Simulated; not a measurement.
# Band gap of HfS2 (1T monolayer) from density functionals to GW, part 2 of 2

Wanted: a ladder of band gaps for HfS2 (1T monolayer), from density functionals to G0W0.

Density functionals, hybrids and G0W0, plane waves, PAW. Known limits of the many-body steps: finite bands, screening cutoff and k mesh; no spin-orbit coupling in G0W0; screening cutoff under 40 eV in some runs; crude mesh.

So far. Step 5 (PBE0 on the 6×6×1 mesh): Over mesh and listed points the gap is 2.849 eV, from k = Γ to k = (0.500, 0.000, 0.000). The least direct gap found is 3.724 eV, at k = Γ. PBE0 against HSE06: 2.849 − 2.165 = +0.684 eV, with the same mesh, files and cutoff, and both edges at the same k points. Step 6 (G0W0@PBE, 6×6×1 mesh, 879 empty bands, screening to 110 …): Over all 7 irreducible mesh points the G0W0 gap is 2.573 eV, from k = Γ to k = (0.000, -0.500, 0.000).

In doubt: masses and optical values from hybrid runs of this build are listed as unsure (step 7), which bears on the screening that GW takes from such a start.

### 7. G0W0@HSE06, 6×6×1 mesh, 408 empty bands, screening to 66 eV

This step: G0W0 on HSE06, plane waves, PAW.

Input file input.yaml:

```yaml
crystal:
  lattice:
    - [3.6556486985, 0.0, 0.0]
    - [-1.8278243492, 3.1658846402, 0.0]
    - [0.0, 0.0, 29.0]
  atoms:
    - { symbol: Hf, position: [0.0, 0.0, 0.5] }
    - { symbol: S, position: [0.3333333333, 0.6666666667, 0.549798938] }
    - { symbol: S, position: [0.6666666667, 0.3333333333, 0.450201062] }
  periodic: [true, true, false]
kpoints:
  mp_grid: { grid: [6, 6, 1] }
hamiltonian:
  xc: hse06
scf:
  occupations: { method: fixed }
gw:
  n_empty_bands: 408
  ecut_chi: 66.0
  qp_bands: [v2, c2]
  qp_kpoints: band_edges
  screening: { model: contour_deformation }
```

Command:

```
dft run input.yaml --threads 3 --pin off --max-ram 92160MiB --backend cuda --events-out ev --progress --plain --runs-dir out --devices 1 --max-vram 13GiB  # rebuilt from the run's record
```

Numbers of over 12 decimals in the logs are rounded to 6 here.

Output:

```text
GPUs: using 1 of 1 available (devices: 1).
[...]
GPU FFT provider: cuFFT
GPU libraries: cuBLAS 13.8.2, cuFFT 12.4.0, cuSOLVER 12.3.4
Crystal: 3 atoms, lattice volume = 335.627 Å³
Basis set: ecut = 420 eV, 6433 PW (Γ)
Bands: 23, of which v1, the nominal top of the filled ones, is band 19 counted from 1 (18 counted from 0)
Symmetry: 12 space group operations
[...]
k-points: 7 of 36
[...]
1    20     -4.1789    -9.9315    -3.8684   -14.4345  0.7833    -3.5364    -3.5443  root
     1    21     -3.2243   -10.6825    -4.2329   -15.5560  0.7701    -2.5737    -2.5838  root
[...]
6    18     -9.0589   -18.3225     2.2855   -15.8041  0.7442    -9.2933    -9.2918  root
     6    19     -9.0246   -18.1451     2.3594   -15.4875  0.7555    -9.3249    -9.3227  root
     6    20     -3.2559    -9.7914    -4.3640   -14.7482  0.7759    -2.6550    -2.6631  root
     6    21     -2.3424   -10.5732    -4.4274   -15.6172  0.7582    -1.7153    -1.7260  root
[key lines of the parts left out:]
Free energy (F): -17531.880664 eV
Fermi energy:    -7.065207 eV
```

The job ended after 79 s (1 × NVIDIA H100 80GB HBM3 (shared by 6 runs) with 3 threads of AMD EPYC 7R13 (Zen 3), shared host; peak memory 2.2 GiB; 99 s of CPU time).

Numbers from this step:

* bands summed: 427
* plane waves in the screening matrix: 429
* G0W0 gap over the corrected points: 3.024 eV
* k of the valence top: 0, 0, 0
* k of the conduction bottom: 0, -0.5, 0
* starting gap on the mesh: 2.165 eV
* Z at the valence top: 0.7776
* Z at the conduction bottom: 0.7872
* least direct G0W0 gap over the corrected points: 3.917 eV

Over all 7 irreducible mesh points the G0W0 gap is 3.024 eV, from k = Γ to k = (0.000, -0.500, 0.000). The HSE06 gap of this run on the mesh is 2.165 eV. The two states that bound the G0W0 gap lie that far apart at the start, so the correction of the gap is 3.024 − 2.165 = +0.859 eV. G0W0@HSE06 against G0W0@PBE with 427 bands (a further run, in the table below): 3.024 − 2.484 = +0.540 eV, with the same mesh, files and cutoffs, and both edges at the same k points.

### 8. Gap and time by level

Each gap is the least one over the points named; times are wall times on shared hosts, not benchmarks. A G0W0 time includes the run's own self-consistent start. Runs with listed points see these and the mesh alone, so an edge that moves elsewhere is missed. Rows marked * are further runs, not shown as steps, whose inputs differ from the G0W0 step on the same start in the columns given; solver thresholds can differ too. Symmetry makes (0.500, 0.000, 0.000) and (0.000, -0.500, 0.000) one point.

| level | mesh | files, cutoff | bands summed, screening | points | gap (eV) | valence top | conduction bottom | least direct gap (eV) | time |
| --- | --- | --- | --- | --- | --- | --- | --- | --- | --- |
| PBE | 6×6×1 | soft_2 PAW, 420 eV | - | mesh and path | 1.316 | Γ | (0.500, 0.000, 0.000) | 2.068 | 7.8 s |
| PBE+SOC | 9×9×1 | soft_2 PAW, 420 eV | - | mesh and path | 1.258 | Γ | (0.500, 0.000, 0.000) | 1.983 | 9.9 s |
| HSE06 | 6×6×1 | soft_2 PAW, 420 eV | - | mesh and listed points | 2.165 | Γ | (0.500, 0.000, 0.000) | 3.035 | 27 s |
| PBE0 | 6×6×1 | soft_2 PAW, 420 eV | - | mesh and listed points | 2.849 | Γ | (0.500, 0.000, 0.000) | 3.724 | 21 s |
| G0W0@PBE* | 6×6×1 | soft_2 PAW, 420 eV | 163, 33 eV | all 7 irreducible mesh points | 2.431 | Γ | (0.000, -0.500, 0.000) | 3.321 | 16 s |
| G0W0@PBE* | 6×6×1 | soft_2 PAW, 420 eV | 427, 66 eV | all 7 irreducible mesh points | 2.484 | Γ | (0.000, -0.500, 0.000) | 3.342 | 42 s |
| G0W0@PBE | 6×6×1 | soft_2 PAW, 420 eV | 898, 110 eV | all 7 irreducible mesh points | 2.573 | Γ | (0.000, -0.500, 0.000) | 3.428 | 91 s |
| G0W0@PBE* | 6×6×1 | soft_2 PAW, 420 eV | 1634, 165 eV | all 7 irreducible mesh points | 2.623 | Γ | (0.000, -0.500, 0.000) | 3.475 | 2.3 min |
| G0W0@PBE* | 12×12×1 | soft_2 PAW, 420 eV | 427, 66 eV | 15 of 19 irreducible mesh points | 2.556 | Γ | (0.000, -0.500, 0.000) | 3.409 | 2.9 min |
| G0W0@PBE* | 3×3×1 | soft_2 PAW, 420 eV | 427, 66 eV | all 3 irreducible mesh points | 2.285 | Γ | (0.000, 0.333, 0.000) | 2.983 | 21 s |
| G0W0@HSE06 | 6×6×1 | soft_2 PAW, 420 eV | 427, 66 eV | all 7 irreducible mesh points | 3.024 | Γ | (0.000, -0.500, 0.000) | 3.917 | 79 s |

### 9. Outcome

```json
{
 "PBE, over mesh and path": "1.316 eV",
 "PBE+SOC, over mesh and path": "1.258 eV",
 "HSE06, over mesh and listed points": "2.165 eV",
 "PBE0, over mesh and listed points": "2.849 eV",
 "G0W0@PBE (898 bands, 6×6×1), over all 7 irreducible mesh points": "2.573 eV",
 "G0W0@HSE06, over all 7 irreducible mesh points": "3.024 eV",
 "known limits": "finite bands, screening cutoff and k mesh; no spin-orbit coupling in G0W0; screening cutoff under 40 eV in some runs; crude mesh"
}
```

**Reading.** The rows run from 1.258 eV (PBE+SOC) to 3.024 eV (G0W0@HSE06). They differ in mesh, bands and screening cutoff of G0W0 and the points over which the gap was sought as well as in level, so only pairs that share these are like for like. HSE06 against PBE: 2.165 − 1.316 = +0.849 eV, with the same mesh, files and cutoff, and both edges at the same k points. PBE0 against HSE06: 2.849 − 2.165 = +0.684 eV, with the same mesh, files and cutoff, and both edges at the same k points. G0W0@HSE06 against G0W0@PBE with 427 bands: 3.024 − 2.484 = +0.540 eV, with the same mesh, files and cutoffs, and both edges at the same k points. G0W0@PBE (898 bands, 6×6×1) moves the gap of its own start on the mesh by 2.573 − 1.316 = +1.257 eV, between the same two levels. Both edges that PBE shows over mesh and path lie at k points where levels were corrected. Levels at other points were not corrected, so a lower G0W0 gap elsewhere in the zone is not ruled out. G0W0@HSE06 moves the gap of its own start on the mesh by 3.024 − 2.165 = +0.859 eV, between the same two levels. Both edges that HSE06 shows over mesh and listed points lie at k points where levels were corrected. Levels at other points were not corrected, so a lower G0W0 gap elsewhere in the zone is not ruled out. What spin-orbit coupling does to the G0W0 levels was not computed, so no sum with the G0W0 gap is formed. For G0W0@PBE: from 163 bands and 33 eV to 1634 bands and 165 eV the gap moves by 2.623 − 2.431 = +0.192 eV (rung by rung 2.431, 2.484, 2.573, 2.623 eV); bands and screening cutoff rise together, so their parts are not told apart. A line in one over the bands through the two highest rungs gives 2.623 + (2.623 − 2.573) × 898 / (1634 − 898) = 2.684 eV, and through the pair below 2.573 + (2.573 − 2.484) × 427 / (898 − 427) = 2.654 eV. From the gaps as printed the two differ by 0.030 eV, at the edge of the 0.030 eV asked, so no limit is taken and it is not known. The other G0W0 rows are shown at one basis each (427 bands), so their distance from the limit is not known here. With the 12×12×1 mesh in place of the 6×6×1 mesh and all else as in the G0W0@PBE row with 427 bands, the gap differs by 2.556 − 2.484 = +0.072 eV, and that of the start by 1.322 − 1.315 = +0.007 eV. With the 3×3×1 mesh in place of the 6×6×1 mesh and all else as in the G0W0@PBE row with 427 bands, the gap differs by 2.285 − 2.484 = −0.199 eV, and that of the start by 1.428 − 1.315 = +0.113 eV; an edge lies at another k point, so this need not be the shift of one pair of states. The G0W0 runs are scalar-relativistic. G0W0 is shown with one set of atomic data (soft_2 PAW), so the error from the files is not known here. A screening cutoff under 40 eV is crude: G0W0@PBE with 163 bands at 33 eV. The 3×3×1 mesh is crude for this cell: the images of its supercell lie only 11 Å apart.

[Paths, hosts, dates, memory and timing lines, banners, echoed tables and standing remarks are left out of the program output.]

[Logs are printed without paths, hosts, clocks, repeated set-up lines and the standing remarks that a program may print on its own settings, such as how far it seeks lower states.]

[Runs of the session that timed out or met a known fault of the program may be left out.]

[Cells called generated may have been cut or substituted from an entry of the Crystallography Open Database or the Materials Project.]

[Hosts, paths, dates, database ids (printed as entryN), source tags and the programs' standing remarks are cut or masked in the printed files.]
